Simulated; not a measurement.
# Honeycomb SiC monolayer in a perpendicular field, part 2 of 2

Aim: how the honeycomb SiC monolayer screens a field along its normal, and what the field does to its bands. A positive field points along +c.

Plane-wave DFT, PBE-D3(BJ), built-in PAW.

So far, gap on the k-mesh (eV): step 2 (relaxation) 2.55.

## 3. Atoms held, field 0

A sawtooth potential applies the field, turning back in the middle of the vacuum. With the dipole correction the typed value is the field outside the slab. The induced dipole is small, so the SCF threshold is tight.

The cell differs from the one that the last finished run ended in (c 31.000 → 18.000 Å).

input.yaml reads:

```yaml
crystal:
  lattice:
    - [3.0912404299, 0.0, 0.0]
    - [-1.5456202149, 2.6770927415, 0.0]
    - [0.0, 0.0, 18.0]
  atoms:
    - { symbol: C, position: [0.6666666667, 0.3333333333, 0.5] }
    - { symbol: Si, position: [0.3333333333, 0.6666666667, 0.5] }
kpoints:
  mp_grid: { grid: [18, 18, 1] }
  band_path:
    path: [[0, 0, 0], [0.5, 0, 0], [0.33333333, 0.33333333, 0], [0, 0, 0]]
    npoints: 16
hamiltonian:
  xc: pbe
  dispersion: d3bj
scf:
  occupations: { method: fermi_dirac, width: 0.02585 }
  convergence: { dr2_threshold: 1.0e-10 }
efield:
  axis: 3
  dipole_correction: true
  ramp_position: 0.97
  ramp_width: 0.06
  amplitude: 0
output:
  dos: { projected: true, e_range: [-6, 5] }
  write_potential: true
  write_density: true
  volumetric_format: npy
  elf: true
```

Run with:

```sh
> dft run input.yaml --threads 2 --pin off --max-ram 3072MiB --backend cpu --events-out ev --progress --plain --runs-dir out
```

Numbers of over 12 decimals in the logs are rounded to 6 here.

What it wrote:

```text
[...]
Crystal: 2 atoms, lattice volume = 148.960 Å³
Basis set: ecut = 420 eV, 2893 PW (Γ)
Bands: 8, of which v1, the nominal top of the filled ones, is band 4 counted from 1 (3 counted from 0)
Symmetry: 6 space group operations
k-points: 37 of 324 (time reversal used)
[...]
SCF iter   1: F=—  HF=-886.395881 eV  |F-HF|=—  |Δ(HF+E_count)|=         —  Δρ=1.27e-3  dr2=2.54e-3  ethr=1.77e-3  p=-0.000 e·Å  D=-2.41e-15 V/Å  ΔV_dip=0.00 eV  dr2_dipole=3.21e-10  V_vac-E_F(+/−)=3.92/3.92 eV  ⟨swp⟩=7.8  Hψ=3038  notcnv=0
efield: sawtooth ramp at fractional position 0.9700 (set: `efield.ramp_position`, or a place that a band, a saddle search or an elastic batch's reference lends), width 0.0600; the density the first Hamiltonian is built on has a dipole p = -0.000 e·Å; the dipole correction subtracts the counter field D = -2.41e-15 V/Å, which shifts the + side's vacuum level by +0.00 eV against the − side's; the planar-averaged density in the ramp window peaks in size at 1.2e-5 e/Å³
[...]
SCF iter   2: F=—  HF=-886.396778 eV  |F-HF|=—  |Δ(HF+E_count)|=   8.96e-4  Δρ=5.94e-4  dr2=5.98e-4  ethr=3.18e-5  p=0.000 e·Å  D=1.40e-5 V/Å  ΔV_dip=-0.00 eV  dr2_dipole=1.29e-9  V_vac-E_F(+/−)=3.83/3.83 eV  ⟨swp⟩=3.0  Hψ=876  notcnv=0
[...]
SCF iter   9: F=-886.397240 eV  HF=-886.397240 eV  |F-HF|=7.96e-13  |Δ(HF+E_count)|=  1.73e-10  Δρ=5.69e-8  dr2=5.52e-12  ethr=1.25e-12  p=0.000 e·Å  D=3.51e-8 V/Å  ΔV_dip=-0.00 eV  dr2_dipole=6.86e-15  V_vac-E_F(+/−)=3.76/3.76 eV  ⟨swp⟩=3.9  Hψ=1073  notcnv=0
SCF 1 converged in 9 iterations: F = -886.397240 eV  dr2 = 5.52e-12
[...]
NSCF: frozen V_eff on 49 k-points
efield: sawtooth ramp at fractional position 0.9700 (kept from the solve that this one continues, or follows in the run), width 0.0600; the density the first Hamiltonian is built on has a dipole p = 0.000 e·Å; the dipole correction subtracts the counter field D = 3.51e-8 V/Å, which shifts the + side's vacuum level by -0.00 eV against the − side's; the planar-averaged density in the ramp window peaks in size at 3.1e-8 e/Å³
WARN: The output density's exchange-correlation potential varies sharply where the density is thin. Do not read a vacuum level from v_tot or v_xc, or from such a field of the output density. On a cell that repeats whose density bears no net charge and no dipole along the vacuum's axis use v_es (v_loc + v_h of the components); under efield.dipole_correction with no amplitude use v_es + v_field, which holds any externa [...]
SCF converged after 9 iterations
Free energy (F): -886.397240 eV
[...]
Internal energy: -886.397240 eV  (E = F + TS)
E sigma→0 (E₀):  -886.397240 eV
Fermi energy:    -1.735917 eV
Dipole field:    D = -0.000000 V/Å  (p = -0.000000 e·Å, saw-weighted, corrected)
Work function:   Φ+ = 3.7633 eV   Φ− = 3.7634 eV
Levels:          The Fermi level and band energies are counted from a zero that moves with the ramp; work functions are not
[...]
--- Band table (eV; the first three rows and the last of 37) ---
[...]
```

Run time: 6.1 s. Hardware: 2 threads of Arm Neoverse V1, shared host; peak memory 0.41 GiB; 11 s of CPU time.

The column dr2 measures how far the density is from self-consistency, as an energy; F and HF (Harris–Foulkes) agree once it is small.

This step gave:

- dipole along the normal: -7.74e-8 e·Å
- gap along the path: 2.555 eV
- smallest direct gap along the path: 2.576 eV
- ionisation energy, upper face: 5.028 eV
- electron affinity, upper face: 2.473 eV
- gap, the smaller of path and mesh: 2.555 eV

Running mean over a fixed 2.7 Å (it still follows the layers) of the planar mean; the ramp of the sawtooth is left out. Electron's electrostatic potential energy less the Fermi level against z:

z (Å), electron's electrostatic potential energy less the Fermi level (eV) and a bar from the least value:
```
     2.88       3.76 ##############################
     3.17       3.76 ##############################
     3.60       3.76 ##############################
     3.89       3.76 ##############################
     4.18       3.76 ##############################
     4.46       3.76 ##############################
     4.90       3.76 ##############################
     5.18       3.76 ##############################
     5.47       3.75 ##############################
     5.90       3.71 ##############################
     6.19       3.64 ##############################
     6.48       3.48 #############################
     6.91       2.78 ###########################
     7.20       1.53 ########################
     7.49      -0.69 ##################
     7.78      -3.38 ###########
     8.21      -6.34 ###
     8.50      -7.15 #
     8.78      -7.48 
     9.22      -7.48 
     9.50      -7.15 #
     9.79      -6.34 ###
    10.22      -3.38 ###########
    10.51      -0.69 ##################
    10.80       1.53 ########################
    11.09       2.78 ###########################
    11.52       3.48 #############################
    11.81       3.64 ##############################
    12.10       3.71 ##############################
    12.53       3.75 ##############################
    12.82       3.76 ##############################
    13.10       3.76 ##############################
    13.54       3.76 ##############################
    13.82       3.76 ##############################
    14.11       3.76 ##############################
    14.40       3.76 ##############################
    14.83       3.76 ##############################
    15.12       3.76 ##############################
```

The density of states has structure finer than the step of the table below, so its rows give means over 0.2 eV, whole bins alone (the curve runs from -6 to 3.26 eV). Peaks (eV: height): -4.65: 1.82, -4.13: 2.21, -3.57: 1.69, -1.97: 1.45, 1.39: 3.57, 2.96: 1.97.

Density of states against energy, zero at the Fermi level of the run, which the smearing sets inside the gap; means over each step:

```
energy (eV)  density of states (states/eV a cell)
       -5.8                                 0.545
       -5.6                                 0.565
       -5.4                                 0.583
       -5.2                                 0.619
       -5.0                                 0.899
       -4.8                                  1.27
       -4.6                                  1.07
       -4.4                                 0.936
       -4.2                                  2.07
       -4.0                                  1.48
       -3.8                                 0.856
       -3.6                                  1.30
       -3.4                                  1.14
       -3.2                                  1.06
       -3.0                                  1.02
       -2.8                                  1.01
       -2.6                                 0.755
       -2.4                                 0.631
       -2.2                                 0.741
       -2.0                                  1.04
       -1.8                                 0.682
       -1.6                                 0.523
       -1.4                                 0.386
       -1.2                                0.0171
       -1.0                                     0
       -0.8                                     0
       -0.6                                     0
       -0.4                                     0
       -0.2                                     0
        0.0                                     0
        0.2                                     0
        0.4                                     0
        0.6                                     0
        0.8                                     0
        1.0                                     0
        1.2                               0.00790
        1.4                                  1.71
        1.6                                 0.941
        1.8                                 0.740
        2.0                                 0.838
        2.2                                 0.793
        2.4                                 0.805
        2.6                                 0.979
        2.8                                  1.55
        3.0                                  1.75
```

Layers: SiC from below. Projected DOS per atom against energy from the Fermi level; read off at these points:

```csv
energy from the Fermi level (eV),projected DOS per atom (states/eV)
-5.96,0.261
-5.69,0.276
-5.42,0.287
-5.24,0.302
-4.97,0.531
-4.70,0.827
-4.43,0.338
-4.25,1.00
-4.16,1.05
-3.98,0.640
-3.71,0.408
-3.53,0.738
-3.44,0.565
-3.26,0.537
-2.99,0.512
-2.72,0.487
-2.45,0.3
-2.27,0.337
-2.00,0.651
-1.73,0.311
-1.46,0.196
-1.28,0.0456
-1.01,0
-0.74,0
-0.47,0
-0.29,0
-0.02,0
0.25,0
0.52,0
0.70,0
0.97,0
1.24,0
1.42,0.965
1.51,0.583
1.69,0.339
1.96,0.313
2.23,0.273
2.50,0.273
2.68,0.441
2.95,0.656
3.22,0.447
```

The electronic bands at the labelled points (eV, zero at the Fermi level of the run, which the smearing sets inside the gap):

| point | band 2 | band 3 | band 4 | band 5 | band 6 | band 7 | band 8 |
| --- | --- | --- | --- | --- | --- | --- | --- |
| Γ | -5.04 | -2.59 | -2.59 | 1.81 | 3.47 | 3.78 | 4.76 |
| halfway | -5.77 | -3.99 | -3.46 | 2.89 | 4.19 | 4.43 | 5.22 |
| M | -9.15 | -4.12 | -1.96 | 1.29 | 2.60 | 6.76 | 7.87 |
| halfway | -8.89 | -5.54 | -1.69 | 1.38 | 4.36 | 6.92 | 7.01 |
| K | -8.53 | -6.93 | -1.26 | 1.31 | 5.66 | 5.99 | 7.57 |
| halfway | -6.12 | -4.31 | -3.65 | 3.50 | 3.99 | 5.21 | 5.52 |
| Γ | -5.04 | -2.59 | -2.59 | 1.81 | 3.47 | 3.78 | 4.76 |

The electronic bands as a text plot (rows in eV, shown from -9.2 to 4.8 only):

```
    4.5 |+     +++++++             ++           +++   ++++++    +
    3.9 |++++++++   +             +                +++   ++++++++
    3.3 |+++         +          ++               ++++++      ++++
    2.7 |       ++++++++++++++++                +      +++
    2.2 |  +++++         +                     +          +++++
    1.6 |++               +++++++++++++++++++++                ++
    1.0 |
    0.4 |
   -0.2 |
   -0.7 |
   -1.3 |                            ********
   -1.9 |                   *********        ***
   -2.5 |****            ***                    *            ****
   -3.1 |  ********   ***                        ***     ******
   -3.6 |    **    *****                            ***** ***
   -4.2 |      *****    ********                    ******
   -4.8 |********               **                 *   ** *******
   -5.4 |        **               **            ***   *
   -6.0 |          *                *          *    **
   -6.5 |           *                ***    ***    *
   -7.1 |            *                  ****     **
   -7.7 |             ***                      **
   -8.3 |                *             ********
   -8.9 |                 *************
         Γ                   M           K                      Γ
```

Valence density in the ca plane at fractional y = 0.333, with atoms of C within 0.2 Å of it. It is the smooth field of the valence electrons, not physical close to the nuclei.

Ten steps, logarithmic in the rise over the least value, from '0' (0.0 e/Å³) to '9' (1.8 e/Å³), each cell a mean:
```
00000000000000000124688753100000000000000000
00000000000000000125799864200000000000000000
00000000000000000135899964200000000000000000
00000000000000000125799864200000000000000000
00000000000000000124688753100000000000000000
00000000000000000124566643100000000000000000
00000000000000000023566542100000000000000000
00000000000000000124567643100000000000000000
```
Columns run along c (18.0 Å), rows up along a (3.1 Å). Atoms in or near the plane, at fractional coordinates: C at (0.50, 0.67).

ELF in the ca plane at fractional y = 0.333, with atoms of C within 0.2 Å of it. It is the smooth field of the valence electrons, not physical close to the nuclei.

Ten even steps from '0' (0.00) to '9' (0.84), each cell a mean:
```
00000000000000000147999985210000000000000000
00000000000000001257875886410000000000000000
00000000000000001357831786420000000000000000
00000000000000000257986886310000000000000000
00000000000000000136999985200000000000000000
00000000000000000024677753100000000000000000
00000000000000000013443432000000000000000000
00000000000000000024788763100000000000000000
```
Columns run along c (18.0 Å), rows up along a (3.1 Å). Atoms in or near the plane, at fractional coordinates: C at (0.50, 0.67).

Electrostatic potential energy in the ca plane at fractional y = 0.333, with atoms of C within 0.2 Å of it. With pseudopotentials it is smooth inside the atoms' cores, unlike the true potential.

Ten even steps from '0' (-14 eV) to '9' (2 eV), each cell a mean:
```
99999999999999999999721589999999999999999999
99999999999999999999400179999999999999999999
99999999999999999999300079999999999999999999
99999999999999999999400179999999999999999999
99999999999999999999731589999999999999999999
99999999999999999998621478999999999999999999
99999999999999999997510368999999999999999999
99999999999999999998632579999999999999999999
```
Columns run along c (18.0 Å; values clipped at the 3rd and 97th percentile), rows up along a (3.1 Å). Atoms in or near the plane, at fractional coordinates: C at (0.50, 0.67).

The gap is 2.55 eV, with the valence edge 5.03 eV and the conduction edge 2.47 eV under the upper vacuum level.

## 4. Atoms held, field 0.1 V/Å

input.yaml, as its differences from that of step 3:

```diff
@@ -24,5 +24,4 @@
   ramp_width: 0.06
-  amplitude: 0
+  amplitude: 0.1
 output:
-  dos: { projected: true, e_range: [-6, 5] }
   write_potential: true
@@ -30,2 +29 @@
   volumetric_format: npy
-  elf: true
```

What it wrote:

```text
[...]
Crystal: 2 atoms, lattice volume = 148.960 Å³
Basis set: ecut = 420 eV, 2893 PW (Γ)
Bands: 8, of which v1, the nominal top of the filled ones, is band 4 counted from 1 (3 counted from 0)
Symmetry: 6 space group operations
k-points: 37 of 324 (time reversal used)
[...]
SCF converged after 10 iterations
Free energy (F): -886.397867 eV
[...]
Internal energy: -886.397867 eV  (E = F + TS)
E sigma→0 (E₀):  -886.397867 eV
Fermi energy:    -1.736453 eV
Dipole field:    D = 0.015218 V/Å  (p = 0.012528 e·Å, saw-weighted, corrected)
Work function:   not extracted (applied field tilts the vacuum); planar V_es + V_field profile in the machine report
[...]
--- Band table (eV; the first three rows and the last of 37) ---
[...]
```

It took 6.2 s on 2 threads; peak memory 0.39 GiB; 12 s of CPU time.

The dipole is 0.0125 e·Å, and the gap 2.555 eV.

## 5. Single point, field -0.1 V/Å

input.yaml, as its differences from that of step 4:

```diff
@@ -24,3 +24,3 @@
   ramp_width: 0.06
-  amplitude: 0.1
+  amplitude: -0.1
 output:
```

What it wrote:

```text
[...]
Crystal: 2 atoms, lattice volume = 148.960 Å³
Basis set: ecut = 420 eV, 2893 PW (Γ)
Bands: 8, of which v1, the nominal top of the filled ones, is band 4 counted from 1 (3 counted from 0)
Symmetry: 6 space group operations
k-points: 37 of 324 (time reversal used)
[...]
Free energy (F): -886.397867 eV
[...]
Internal energy: -886.397867 eV  (E = F + TS)
E sigma→0 (E₀):  -886.397867 eV
Fermi energy:    -1.736453 eV
Dipole field:    D = -0.015218 V/Å  (p = -0.012528 e·Å, saw-weighted, corrected)
Work function:   not extracted (applied field tilts the vacuum); planar V_es + V_field profile in the machine report
[...]
--- Band table (eV; the first three rows and the last of 37) ---
[...]
[key lines of the parts left out:]
SCF converged after 10 iterations
```

Run time: 6.2 s. Hardware: 2 threads; peak memory 0.39 GiB; 12 s of CPU time.

The dipole is -0.0125 e·Å, and the gap 2.555 eV.

## 6. Response, atoms held

This step: plane-wave DFT, PBE-D3(BJ), built-in PAW; response to a field along the normal, atoms held.

The dipoles give the slope, and the difference of two potentials shows where the field is screened.

Numbers from this step:

```yaml
equivalent_conductor_thickness_p_eps_0ae: 2.739 Å
distance_between_the_outer_atoms: 0 Å
```

Dipole of the cell against applied field:

| applied field (V/Å) | dipole of the cell (e·Å) |
| --- | --- |
| -0.1000 | -0.0125 |
| 0.0000 | -7.7e-8 |
| 0.1000 | 0.0125 |

Local field over the applied field, running mean. From the potentials at -0.1 and 0.1 V/Å; running mean over 2.5 Å. Table of local field over applied field by z:

z (Å), local field over applied field and a bar from the least value:
```
      4.5      0.998 ##############################
      5.0      0.995 ##############################
      5.5      0.983 #############################
      6.0      0.951 ############################
      6.5      0.876 ##########################
      7.0      0.734 #####################
      7.5      0.550 ##############
      8.0      0.376 ########
      8.5      0.220 ##
      9.0      0.154 
      9.5      0.220 ##
     10.0      0.376 ########
     10.5      0.550 ##############
     11.0      0.734 #####################
     11.5      0.876 ##########################
     12.0      0.951 ############################
     12.5      0.983 #############################
     13.0      0.995 ##############################
     13.5      0.998 ##############################
```

Electrons, planar mean, per unit field. Induced electron density against z:

```csv
z (Å),induced electron density (e/Å³ per V/Å)
4.03,1.8e-6
4.32,3.8e-6
4.61,8.0e-6
4.90,1.7e-5
5.04,2.4e-5
5.33,4.8e-5
5.62,9.5e-5
5.90,1.8e-4
6.19,3.4e-4
6.48,6.1e-4
6.77,0.00107
7.06,0.00178
7.20,0.00224
7.49,0.00328
7.78,0.00406
8.06,0.00382
8.35,0.00195
8.64,-5.7e-4
8.93,-4.7e-4
9.07,4.7e-4
9.36,5.7e-4
9.65,-0.00195
9.94,-0.00382
10.22,-0.00406
10.51,-0.00328
10.80,-0.00224
10.94,-0.00178
11.23,-0.00107
11.52,-6.1e-4
11.81,-3.4e-4
12.10,-1.8e-4
12.38,-9.5e-5
12.67,-4.8e-5
12.96,-2.4e-5
13.10,-1.7e-5
13.39,-8.0e-6
13.68,-3.8e-6
13.97,-1.8e-6
```

The smaller of the gaps on the path and on the k-mesh, counted as 0 under 0.03 eV. The gap stays at 2.55 eV for applied field from -0.1 to 0.1 V/Å.

By hand: between -0.1 and 0.1 V/Å the dipole changes by 0.02506 e·Å, a slope of 0.1253 e·Å²/V. A perfect conductor of thickness t has p = ε₀AEt, so t = 180.95 × 0.1253 / 8.276 = 2.74 Å (e/ε₀ = 180.95 V·Å, A in Å²).

The induced dipole is that of a conductor 2.74 Å thick.

## 7. What came out

```yaml
gap_without_field: 2.55 eV
ionisation_energy_upper_face: 5.03 eV
electron_affinity_upper_face: 2.47 eV
equivalent_conductor_thickness_atoms_held: 2.74 Å
```

In words: The induced dipole equals that of a perfect conductor 2.74 Å thick, for a flat layer of atoms; an out-of-plane ε follows only once a thickness t is chosen, by 1 − 1/ε = 2.74 Å / t. The gap stays within 0.01 eV of 2.55 eV over the fields run, up to 0.1 V/Å in size. Semilocal functionals give gaps that are too small, and excitons are not included.

[Logs are printed without paths, hosts, clocks, repeated set-up lines and the standing remarks that a program may print on its own settings, such as how far it seeks lower states.]

[Hosts, paths, dates, database ids (printed as entryN), source tags and the programs' standing remarks are cut or masked in the printed files.]

[Maps of the electrostatic potential energy from the program leave out the sawtooth potential of an applied field or a dipole correction, so their vacuum need not be flat; planar profiles and work functions include it.]

[The density of states shown here was stored with 400 of the rows of the run's finer table, so its peaks can read low, often by over a quarter, or be missed, and its means over a window can be off by a tenth or more.]
